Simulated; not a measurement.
## Dielectric response of MgF2 (110) films

Aim: the electronic and static ε of rutile MgF2 (110) from films of several thicknesses in a field.

Program: an electronic-structure code. Level of theory: plane-wave DFT, PBE, built-in PAW, in the first sound run; inputs show where later runs differ. Results are calculated unless marked as measured.

**1. Set-up**

The cell holds 12 atoms: 8 F and 4 Mg. Cell: a = 3.052 Å, b = 6.541 Å, c = 23.847 Å, α = 90.0°, β = 90.0°, γ = 90.0°. It derives from MgF2 (rutile MgF2). Vacuum lies along c.

**2. Relaxation, 12 atoms, units 2**

The structure is relaxed first, because levels and dipoles at a surface follow the positions of the outer atoms.

Contents of input.yaml:

```yaml
crystal:
  lattice:
    - [3.052, 0.0, 0.0]
    - [0.0, 6.54073773, 0.0]
    - [0.0, 0.0, 23.847419527]
  atoms:
    - { symbol: F, position: [0.0, 0.5, 0.3773993236] }
    - { symbol: Mg, position: [0.0, 0.0, 0.4314313891] }
    - { symbol: Mg, position: [0.5, 0.5, 0.4314313891] }
    - { symbol: F, position: [0.5, 0.803, 0.4314313891] }
    - { symbol: F, position: [0.5, 0.197, 0.4314313891] }
    - { symbol: F, position: [0.0, 0.5, 0.4854634545] }
    - { symbol: F, position: [0.0, 0.0, 0.5145365455] }
    - { symbol: Mg, position: [0.0, 0.5, 0.5685686109] }
    - { symbol: Mg, position: [0.5, 0.0, 0.5685686109] }
    - { symbol: F, position: [0.5, 0.303, 0.5685686109] }
    - { symbol: F, position: [0.5, 0.697, 0.5685686109] }
    - { symbol: F, position: [0.0, 0.0, 0.6226006764] }
kpoints:
  mp_grid: { grid: [8, 4, 1] }
hamiltonian:
  xc: pbe
scf:
  occupations: { method: fixed }
  convergence: { dr2_threshold: 1.0e-09 }
efield:
  axis: 3
  dipole_correction: true
  ramp_position: 0.97
  ramp_width: 0.06
relax:
  f_tol: 0.003
  max_steps: 100
output:
  eigenvalues: true
  write_potential: true
  write_density: true
  volumetric_format: npy
```

Command:

```sh
dft run input.yaml --threads 8 --pin off --max-ram 12288MiB --backend cpu --events-out ev --progress --plain --runs-dir out
```

Numbers of over 12 decimals in the logs are rounded to 6 here.

Output:

```text
Engine: dft, aarch64-unknown-linux-gnu
Pseudopotentials: kind: paw
Pseudopotential: F, paw, valence charge 7, recommended cutoff 420 eV (normal), F.paw
Pseudopotential: Mg, paw, valence charge 10, recommended cutoff 420 eV (normal), Mg.paw
Functional definition: PBE
  parameter kappa = 0.804
  parameter beta = 0.066725
  exchange = pbe_x(kappa = kappa, mu = beta*pi^2/3)
  correlation = pbe_c(beta = beta)
Crystal: 12 atoms, lattice volume = 476.050 Å³
Basis set: ecut = 420 eV, 9229 PW (Γ), exchange–correlation on 48×90×320 points (8 copies of the dense FFT grid, shifted against one another)
Bands: 60, of which v1, the nominal top of the filled ones, is band 48 counted from 1 (47 counted from 0)
Symmetry: 4 space group operations
k-points: 15 of 32
Non-local potential: F, projectors of the file, l = 0: 2, l = 1: 2, l = 2: 1
Non-local potential: Mg, projectors of the file, l = 0: 3, l = 1: 2, l = 2: 1
PAW form: soft (Blöchl's): semilocal exchange-correlation on the pseudo side does not see the compensation charge
PAW one-centre angular grid: F, 110 points (default); XC on 64 Gauss nodes
PAW one-centre angular grid: Mg, 110 points (default); XC on 64 Gauss nodes
Initial density: superposition of atomic densities (neutral atoms: chi_scale 0, normalization atom), corrected by the library's trained network
Initial wavefunctions: pseudopotential atomic-orbital guess
Functional: x = pbe(κ = 0.804, μ = 0.219515), c = pbe(β = 0.066725)
SCF iter   1: F=—  HF=-14180.184462 eV  |F-HF|=—  |Δ(HF+E_count)|=         —  Δρ=1.72e-3  dr2=2.96e-2  ethr=1.77e-3  p=0.000 e·Å  D=6.02e-14 V/Å  ΔV_dip=-0.00 eV  dr2_dipole=1.36e-9  V_vac-E_F(+/−)=7.93/7.93 eV  ⟨swp⟩=6.1  Hψ=3166  notcnv=0  defer=150
efield: sawtooth ramp at fractional position 0.9700 (set: `efield.ramp_position`, or a place that a band, a saddle search or an elastic batch's reference lends), width 0.0600; the density the first Hamiltonian is built on has a dipole p = 0.000 e·Å; the dipole correction subtracts the counter field D = 6.02e-14 V/Å, which shifts the + side's vacuum level by -0.00 eV against the − side's; the planar-averaged density in the ramp window peaks in size at 3.3e-6 e/Å³
preconditioner: auto → Resta (q_TF=auto, 2.089 Å⁻¹)  ε∞=1.6  [insulator: Δε(μ)=4.763 eV  Ē_g=16.927 eV  n_scr=64 (ndim 8)  ℏωp=13.6 eV  f_vac=0.701  ε∞_Penn≈1.6  vacuum switching on, ρ_ref=2.1e-2 e/Å³]
SCF iter   2: F=—  HF=-14180.186291 eV  |F-HF|=—  |Δ(HF+E_count)|=   1.83e-3  Δρ=1.34e-3  dr2=6.24e-3  ethr=3.09e-5  p=-0.000 e·Å  D=-9.85e-6 V/Å  ΔV_dip=0.00 eV  dr2_dipole=7.71e-10  V_vac-E_F(+/−)=8.15/8.15 eV  ⟨swp⟩=3.5  Hψ=1775  notcnv=0  defer=150
density mixer auto → msr1: gapped (density of states about μ 0.00 of a free-electron gas's, 64 screened modes)
SCF iter   3: F=—  HF=-14180.186088 eV  |F-HF|=—  |Δ(HF+E_count)|=   2.03e-4  Δρ=3.52e-4  dr2=1.14e-3  ethr=6.50e-6  p=-0.000 e·Å  D=-2.28e-6 V/Å  ΔV_dip=0.00 eV  dr2_dipole=1.95e-11  V_vac-E_F(+/−)=8.15/8.15 eV  ⟨swp⟩=3.0  Hψ=1322  notcnv=0  defer=150
SCF iter   4: F=—  HF=-14180.186174 eV  |F-HF|=—  |Δ(HF+E_count)|=   8.63e-5  Δρ=1.17e-4  dr2=4.18e-5  ethr=1.18e-6  p=0.000 e·Å  D=1.40e-6 V/Å  ΔV_dip=-0.00 eV  dr2_dipole=6.33e-12  V_vac-E_F(+/−)=8.20/8.20 eV  ⟨swp⟩=3.0  Hψ=1240  notcnv=0  defer=150
SCF iter   5: F=—  HF=-14180.186188 eV  |F-HF|=—  |Δ(HF+E_count)|=   1.44e-5  Δρ=5.67e-5  dr2=8.64e-6  ethr=4.35e-8  p=-0.000 e·Å  D=-7.36e-7 V/Å  ΔV_dip=0.00 eV  dr2_dipole=1.49e-12  V_vac-E_F(+/−)=8.21/8.21 eV  ⟨swp⟩=2.1  Hψ=1309  notcnv=0  defer=150
SCF iter   6: F=—  HF=-14180.186198 eV  |F-HF|=—  |Δ(HF+E_count)|=   9.07e-6  Δρ=2.30e-5  dr2=1.44e-6  ethr=9.00e-9  p=-0.000 e·Å  D=-2.74e-7 V/Å  ΔV_dip=0.00 eV  dr2_dipole=6.93e-13  V_vac-E_F(+/−)=8.21/8.21 eV  ⟨swp⟩=2.0  Hψ=1380  notcnv=0  defer=150
SCF iter   7: F=—  HF=-14180.186197 eV  |F-HF|=—  |Δ(HF+E_count)|=   1.99e-7  Δρ=4.57e-6  dr2=6.41e-8  ethr=1.50e-9  p=-0.000 e·Å  D=-1.08e-7 V/Å  ΔV_dip=0.00 eV  dr2_dipole=1.16e-18  V_vac-E_F(+/−)=8.21/8.21 eV  ⟨swp⟩=2.0  Hψ=1193  notcnv=0  defer=150
SCF iter   8: F=—  HF=-14180.186197 eV  |F-HF|=—  |Δ(HF+E_count)|=   3.72e-8  Δρ=2.10e-6  dr2=1.26e-8  ethr=6.68e-11  p=-0.000 e·Å  D=-1.83e-7 V/Å  ΔV_dip=0.00 eV  dr2_dipole=1.11e-13  V_vac-E_F(+/−)=8.21/8.21 eV  ⟨swp⟩=2.0  Hψ=1240  notcnv=0  defer=150
iter 9 did not close the SCF: its close was put off until two iterations running show no level that it waits for move by more than its bar (scf_convergence_deferred on its scf_iter line)
SCF iter   9: F=-14180.186197 eV  HF=-14180.186197 eV  |F-HF|=1.62e-10  |Δ(HF+E_count)|=  5.28e-11  Δρ=3.58e-7  dr2=4.15e-10  ethr=1.04e-12  p=-0.000 e·Å  D=-1.06e-7 V/Å  ΔV_dip=0.00 eV  dr2_dipole=5.76e-14  V_vac-E_F(+/−)=8.21/8.21 eV  ⟨swp⟩=22.0  Hψ=7964  notcnv=0
iter 10 did not close the SCF: its close was put off until two iterations running show no level that it waits for move by more than its bar (scf_convergence_deferred on its scf_iter line)
SCF iter  10: F=-14180.186197 eV  HF=-14180.186197 eV  |F-HF|=6.55e-11  |Δ(HF+E_count)|=  2.33e-10  Δρ=1.13e-7  dr2=3.24e-11  ethr=1.00e-12  p=0.000 e·Å  D=2.04e-8 V/Å  ΔV_dip=-0.00 eV  dr2_dipole=1.76e-15  V_vac-E_F(+/−)=8.21/8.21 eV  ⟨swp⟩=6.8  Hψ=5028  notcnv=0
SCF iter  11: F=-14180.186197 eV  HF=-14180.186197 eV  |F-HF|=2.18e-11  |Δ(HF+E_count)|=  8.00e-11  Δρ=2.91e-8  dr2=2.24e-12  ethr=1.00e-12  p=0.000 e·Å  D=3.40e-9 V/Å  ΔV_dip=-0.00 eV  dr2_dipole=3.19e-16  V_vac-E_F(+/−)=8.21/8.21 eV  ⟨swp⟩=6.8  Hψ=4358  notcnv=0
SCF 1 converged in 11 iterations: F = -14180.186197 eV  dr2 = 2.24e-12
  greatest PAW one-centre occupation: 1.000 electrons in one spin orbital (limit 2), on the Mg atom at site 8 (counted from 0), in its partial waves of l = 0
relax step   1: F+E_penalty+E_count = -14180.18619736 eV  Δ(F+E_penalty+E_count) = +0.000e0 eV  max|allowed force component| = 1.483e0 eV/Å  Δτ_max = 0.0000 Å  (11 SCF iters, accepted)
Initial density: handed on by an earlier stage of this run
Initial wavefunctions: those handed on with the density
iter 1 solved again at ethr=1.46e-4 eV; its pass at ethr=3.10e-3 eV (dr2=1.40e-1 eV) is discarded
SCF iter   1: F=—  HF=-14180.563117 eV  |F-HF|=—  |Δ(HF+E_count)|=         —  Δρ=4.63e-3  dr2=1.43e-1  ethr=1.46e-4  p=0.000 e·Å  D=3.40e-9 V/Å  ΔV_dip=-0.00 eV  dr2_dipole=1.67e-12  V_vac-E_F(+/−)=8.29/8.29 eV  ⟨swp⟩=1.1  Hψ=2971  notcnv=0  defer=150
[...]
relax step   5: F+E_penalty+E_count = -14180.87437724 eV  Δ(F+E_penalty+E_count) = -5.750e-4 eV  max|allowed force component| = 2.296e-2 eV/Å  Δτ_max = 0.0102 Å  (8 SCF iters, accepted)
[...]
relax step   6: F+E_penalty+E_count = -14180.87441955 eV  Δ(F+E_penalty+E_count) = -4.232e-5 eV  max|allowed force component| = 7.994e-3 eV/Å  Δτ_max = 0.0017 Å  (8 SCF iters, accepted)
SCF iter   1: F=—  HF=-14180.874435 eV  |F-HF|=—  |Δ(HF+E_count)|=         —  Δρ=2.87e-5  dr2=8.10e-6  ethr=9.67e-8  p=-0.000 e·Å  D=-1.03e-8 V/Å  ΔV_dip=0.00 eV  dr2_dipole=4.25e-14  V_vac-E_F(+/−)=9.18/9.18 eV  ⟨swp⟩=2.0  Hψ=1575  notcnv=0  defer=146
efield: sawtooth ramp at fractional position 0.9700 (set: `efield.ramp_position`, or a place that a band, a saddle search or an elastic batch's reference lends), width 0.0600; the density the first Hamiltonian is built on has a dipole p = -0.000 e·Å; the dipole correction subtracts the counter field D = -1.03e-8 V/Å, which shifts the + side's vacuum level by +0.00 eV against the − side's; the planar-averaged density in the ramp window peaks in size at 7.9e-8 e/Å³
preconditioner: auto → Resta (q_TF=auto, 2.089 Å⁻¹)  ε∞=1.6  [insulator: Δε(μ)=6.070 eV  Ē_g=17.120 eV  n_scr=64 (ndim 8)  ℏωp=13.6 eV  f_vac=0.693  ε∞_Penn≈1.6  vacuum switching on, ρ_ref=2.1e-2 e/Å³]
SCF iter   2: F=—  HF=-14180.874427 eV  |F-HF|=—  |Δ(HF+E_count)|=   8.22e-6  Δρ=1.51e-5  dr2=1.36e-6  ethr=8.44e-9  p=-0.000 e·Å  D=-6.28e-8 V/Å  ΔV_dip=0.00 eV  dr2_dipole=2.71e-16  V_vac-E_F(+/−)=9.18/9.18 eV  ⟨swp⟩=2.0  Hψ=1289  notcnv=0  defer=99  κ⁻¹=1.0e0(r=1)
density mixer auto → broyden: gapped, where msr1 would fit the directions that read negative (density of states about μ 0.00 of a free-electron gas's, 64 screened modes)
SCF iter   3: F=—  HF=-14180.874427 eV  |F-HF|=—  |Δ(HF+E_count)|=   2.57e-7  Δρ=5.79e-6  dr2=1.03e-7  ethr=1.42e-9  p=-0.000 e·Å  D=-6.61e-8 V/Å  ΔV_dip=0.00 eV  dr2_dipole=8.09e-16  V_vac-E_F(+/−)=9.18/9.18 eV  ⟨swp⟩=2.0  Hψ=1199  notcnv=0  defer=99  κ⁻¹=1.2e-1(r=2)
SCF iter   4: F=—  HF=-14180.874427 eV  |F-HF|=—  |Δ(HF+E_count)|=   8.49e-9  Δρ=2.73e-6  dr2=1.95e-8  ethr=1.07e-10  p=-0.000 e·Å  D=-7.35e-8 V/Å  ΔV_dip=0.00 eV  dr2_dipole=5.98e-16  V_vac-E_F(+/−)=9.18/9.18 eV  ⟨swp⟩=2.0  Hψ=1236  notcnv=0  defer=99  κ⁻¹=6.0e-3(r=3)
iter 5 did not close the SCF: its close was put off until two iterations running show no level that it waits for move by more than its bar (scf_convergence_deferred on its scf_iter line)
SCF iter   5: F=-14180.874427 eV  HF=-14180.874427 eV  |F-HF|=1.07e-10  |Δ(HF+E_count)|=   6.67e-9  Δρ=4.68e-7  dr2=3.50e-10  ethr=1.04e-12  p=-0.000 e·Å  D=-8.56e-8 V/Å  ΔV_dip=0.00 eV  dr2_dipole=4.14e-14  V_vac-E_F(+/−)=9.18/9.18 eV  ⟨swp⟩=11.3  Hψ=6359  notcnv=0  κ⁻¹=1.7e-4(r=4)
iter 6 did not close the SCF: its close was put off until two iterations running show no level that it waits for move by more than its bar (scf_convergence_deferred on its scf_iter line)
SCF iter   6: F=-14180.874427 eV  HF=-14180.874427 eV  |F-HF|=1.27e-11  |Δ(HF+E_count)|=  1.82e-10  Δρ=1.56e-7  dr2=4.58e-11  ethr=1.00e-12  p=-0.000 e·Å  D=-1.87e-8 V/Å  ΔV_dip=0.00 eV  dr2_dipole=2.05e-15  V_vac-E_F(+/−)=9.18/9.18 eV  ⟨swp⟩=6.9  Hψ=5110  notcnv=0  κ⁻¹=3.0e-5(r=5)
SCF iter   7: F=-14180.874427 eV  HF=-14180.874427 eV  |F-HF|=1.38e-10  |Δ(HF+E_count)|=  6.73e-11  Δρ=4.39e-8  dr2=4.67e-12  ethr=1.00e-12  p=0.000 e·Å  D=5.83e-9 V/Å  ΔV_dip=-0.00 eV  dr2_dipole=1.26e-16  V_vac-E_F(+/−)=9.18/9.18 eV  ⟨swp⟩=5.9  Hψ=4319  notcnv=0
SCF 7 converged in 7 iterations: F = -14180.874427 eV  dr2 = 4.67e-12
relax step   7: F+E_penalty+E_count = -14180.87442668 eV  Δ(F+E_penalty+E_count) = -7.124e-6 eV  max|allowed force component| = 4.252e-4 eV/Å  Δτ_max = 0.0008 Å  (7 SCF iters, accepted)
WARN: The output density's exchange-correlation potential varies sharply where the density is thin. Do not read a vacuum level from v_tot or v_xc, or from such a field of the output density. On a cell that repeats whose density bears no net charge and no dipole along the vacuum's axis use v_es (v_loc + v_h of the components); under efield.dipole_correction with no amplitude use v_es + v_field, which holds any externa [...]
SCF converged after 7 iterations
Stability not checked: this state was not tested for a lower state beside it, because the mixer in use, unlike msr1, does not test its closes by its own steps (another_mixer; see scf.mixing.algorithm and scf.lower_state_search)
Free energy (F): -14180.874427 eV
Harris-Foulkes:  -14180.874427 eV  (|F-HF|=1.38e-10)
Internal energy: -14180.874427 eV  (E = F + TS)
E sigma→0 (E₀):  -14180.874427 eV
Fermi energy:    -5.766716 eV
Dipole field:    D = -0.000000 V/Å  (p = -0.000000 e·Å, saw-weighted, corrected)
Work function:   Φ+ = 9.1845 eV   Φ− = 9.1845 eV
Levels:          The Fermi level and band energies are counted from a zero that moves with the ramp; work functions are not
--- Per-component energies (eV) ---
  E_band       = -2463.386480
  E_kinetic    = 1969.092889
  E_local      = -97592.454102  (includes V_loc(G=0)·N_el)
  E_nonlocal   = 967.139936
  E_hartree    = 46904.442695
  E_xc         = -759.941183
  E_vxc        = -974.866937  (∫ρ·V_xc dr)
  E_paw        = -2775.112994  (= ΣΔE_a)
  E_vpaw       = -641.200102  (= ΣTr[D̂ρ^β])
  E_aug_tail   = 0.016588  (compensation charges beyond the density's cutoff)
  E_efield     = 0.000000  (sawtooth field / dipole correction)
  E_vefield    = 0.000000  (∫n·V_field dr)
  E_ewald      = 37105.941745
  E_smearing   = -0.000000  (= −TS)
  E_closure    = -0.000000  (closes the sum)
  Σ components = -14180.874427   (vs F -14180.874427, Δ=0.00e0)
--- Forces (eV/Å), atoms counted from 1 ---
  atom   1  F     -0.00000000    -0.00000000     0.00006191
  atom   2  Mg     0.00000000     0.00000000    -0.00009197
  atom   3  Mg     0.00000000    -0.00000000    -0.00003064
  atom   4  F     -0.00000000     0.00024993    -0.00007257
  atom   5  F      0.00000000    -0.00024993    -0.00007257
  atom   6  F      0.00000000    -0.00000000    -0.00042502
  atom   7  F     -0.00000000     0.00000000     0.00042517
  atom   8  Mg    -0.00000000    -0.00000000     0.00009185
  atom   9  Mg    -0.00000000     0.00000000     0.00003057
  atom  10  F     -0.00000000     0.00024990     0.00007264
  atom  11  F      0.00000000    -0.00024990     0.00007264
  atom  12  F      0.00000000     0.00000000    -0.00006194
  max |Σ_I F_I| component: 6.10e-8 eV/Å
--- Band table (eV; the first three rows and the last of 15) ---
  k-point 0: bands = [... 44 lower, -6.1735, -6.0945, -5.8472, -5.8184, 0.3012, 1.2619, 2.7827, 3.5008, ... 8 higher]
  k-point 1: bands = [... 44 lower, -6.1562, -6.0950, -5.8762, -5.8535, 0.6318, 1.4507, 2.9122, 3.0571, ... 8 higher]
  k-point 2: bands = [... 44 lower, -6.1157, -6.1157, -5.8973, -5.8973, 1.3850, 1.3850, 2.5846, 2.5846, ... 8 higher]
  k-point 14: bands = [... 44 lower, -5.9698, -5.9698, -5.7858, -5.7858, 4.4710, 4.4710, 5.4821, 5.4821, ... 8 higher]
--- Relaxed structure (7 steps of the walk, 7 accepted, 0 SCFs on fresh bases) ---
  F+E_penalty+E_count = -14180.87442668 eV   max|allowed force component| = 4.252e-4 eV/Å
  atoms:
    - { symbol: F, position: [3.5902511820903285e-18, 0.5, 0.369122] }
    - { symbol: Mg, position: [-3.92064695504635e-18, 0, 0.440470] }
    - { symbol: Mg, position: [0.500000, 0.5, 0.416435] }
    - { symbol: F, position: [0.500000, 0.810897, 0.426769] }
    - { symbol: F, position: [0.500000, 0.189103, 0.426769] }
    - { symbol: F, position: [2.930051033164514e-18, 0.5, 0.478708] }
    - { symbol: F, position: [-2.9300510207723196e-18, 0, 0.521292] }
    - { symbol: Mg, position: [3.9206469046618154e-18, 0.5, 0.559530] }
    - { symbol: Mg, position: [0.500000, 0, 0.583565] }
    - { symbol: F, position: [0.500000, 0.310897, 0.573231] }
    - { symbol: F, position: [0.500000, 0.689103, 0.573231] }
    - { symbol: F, position: [-3.590251249993786e-18, 0, 0.630878] }
```

Elapsed: 73 s, on 8 threads of Arm Neoverse N1, shared host; peak memory 1.5 GiB; 9.4 min of CPU time.

Step by step:

```csv
step,energy less that of the first step (eV),largest force component (eV/Å)
1,0.0000,1.4830
2,-0.3403,1.4018
3,-0.6655,0.2294
4,-0.6876,0.0305
5,-0.6882,0.0230
6,-0.6882,0.0080
7,-0.6882,0.0004
```

The run keeps the 4 symmetry operations that it works with, so distortions that break them were not tested.

The atoms that moved most (Å):

```csv
atom,dx,dy,dz,length
Mg9,0.000,0.000,0.358,0.358
Mg3,0.000,0.000,-0.358,0.358
Mg2,0.000,0.000,0.216,0.216
Mg8,0.000,0.000,-0.216,0.216
F12,0.000,0.000,0.197,0.197
F1,0.000,0.000,-0.197,0.197
F6,0.000,0.000,-0.161,0.161
F7,0.000,0.000,0.161,0.161
```

Final coordinates:

```cif
data_structure
_symmetry_space_group_name_H-M 'P 1'
_symmetry_Int_Tables_number 1
_cell_length_a 3.0520
_cell_length_b 6.5407
_cell_length_c 23.8474
_cell_angle_alpha 90.000
_cell_angle_beta 90.000
_cell_angle_gamma 90.000
_cell_volume 476.05
loop_
_atom_site_label
_atom_site_type_symbol
_atom_site_fract_x
_atom_site_fract_y
_atom_site_fract_z
_atom_site_occupancy
F1 F 0.00000 0.50000 0.36912 1
Mg2 Mg 0.00000 0.00000 0.44047 1
Mg3 Mg 0.50000 0.50000 0.41644 1
F4 F 0.50000 0.81090 0.42677 1
F5 F 0.50000 0.18910 0.42677 1
F6 F 0.00000 0.50000 0.47871 1
F7 F 0.00000 0.00000 0.52129 1
Mg8 Mg 0.00000 0.50000 0.55953 1
Mg9 Mg 0.50000 0.00000 0.58356 1
F10 F 0.50000 0.31090 0.57323 1
F11 F 0.50000 0.68910 0.57323 1
F12 F 0.00000 0.00000 0.63088 1
```

This step gave:

```
gap on the k-mesh             : 6.068 eV
dipole along the normal       : -1.04e-8 e·Å
ionisation energy, upper face : 9.185 eV
electron affinity, upper face : 3.117 eV
```

Running mean over 3.27 Å of the planar mean; the ramp of the sawtooth is left out. Table of electron's electrostatic potential energy less the highest filled level by z:

z (Å), electron's electrostatic potential energy less the highest filled level (eV) and a bar from the least value:
```
        3       9.18 ##############################
        4       9.18 ##############################
        5       9.18 ##############################
        6       9.17 ##############################
        7       8.75 #############################
        8       6.91 #######################
        9       2.06 ########
       10      -0.24 #
       11      -0.46 
       12       0.00 #
       13      -0.42 
       14      -0.06 #
       15       2.74 ##########
       16       7.32 ########################
       17       8.92 #############################
       18       9.18 ##############################
       19       9.18 ##############################
       20       9.18 ##############################
```

The relaxation took 7 steps and lowered the energy by 0.69 eV; the largest force on the free atoms ends at 4.2e-4 eV/Å.

The gap is 6.07 eV, with the valence edge 9.18 eV and the conduction edge 3.12 eV under the upper vacuum level.

[end of part 1 of 5]

[Logs are printed without paths, hosts, clocks, repeated set-up lines and the standing remarks that a program may print on its own settings, such as how far it seeks lower states.]

[Hosts, paths, dates, database ids (printed as entryN), source tags and the programs' standing remarks are cut or masked in the printed files.]

[Maps of the electrostatic potential energy from the program leave out the sawtooth potential of an applied field or a dipole correction, so their vacuum need not be flat; planar profiles and work functions include it.]
